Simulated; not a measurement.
System: Ga2Se3 (alpha (ferroelectric) quintuple layer).

The cell holds 5 atoms: 3 Se and 2 Ga. Cell: a = 3.842 Å, b = 3.842 Å, c = 35.900 Å, α = 90.0°, β = 90.0°, γ = 120.0°. Vacuum lies along c.

```xyz
5
Lattice="3.8424 0.0000 0.0000 -1.9212 3.3276 0.0000 0.0000 0.0000 35.9000" Properties=species:S:1:pos:R:3
Se    0.0000    0.0000   21.1245
Ga    0.0000    2.2184   19.9809
Se    0.0000    2.2184   17.6208
Ga    1.9212    1.1092   16.0189
Se    0.0000    0.0000   14.7755
```

The structure was relaxed with PBE. The runs that relaxed it are not among those shown.

Gaps computed with an electronic-structure code without a self-energy: PBE 0.93 eV and HSE06 1.79 eV.

Estimate the G0W0@PBE gap with 6×6×1 mesh, 546 empty bands, screening to 65 eV, PAW set soft_1 files.

About 1.98 eV: on its mesh the run moves the gap from 0.93 eV by +1.05 eV. Among the scalar-relativistic levels given, HSE06 is nearest (−0.19 eV). Bands and cutoff are finite, so the gap is not at the basis limit. The miss can reach some tenths of an eV and take either sign; the mesh is an error of its own. The mesh in the plane is coarse for a sheet; gap and any exciton binding can still move on denser ones. The many-body steps are scalar-relativistic: spin-orbit coupling is not in them.

Run times and hardware (Ga2Se3, 5 atoms, cutoff 420 eV), all on 4 threads of Arm Neoverse V1, shared host:

| run | level | k-mesh | empty bands | screening cutoff | frequencies | wall time |
| --- | --- | --- | --- | --- | --- | --- |
| SCF and bands | PBE | 6×6×1 | – | – | – | 11 s |
| G0W0 | PBE | 6×6×1 | 546 | 65 eV | contour deformation | 11 min |
| SCF and bands | HSE06 | 3×3×1 | – | – | – | 90 s |

[Paths, hosts, dates, memory and timing lines, banners, echoed tables and standing remarks are left out of the program output.]

[Logs are printed without paths, hosts, clocks, repeated set-up lines and the standing remarks that a program may print on its own settings, such as how far it seeks lower states.]

[Runs of the session that timed out or met a known fault of the program may be left out.]

[Cells called generated may have been cut or substituted from an entry of the Crystallography Open Database or the Materials Project.]

[Hosts, paths, dates, database ids (printed as entryN), source tags and the programs' standing remarks are cut or masked in the printed files.]
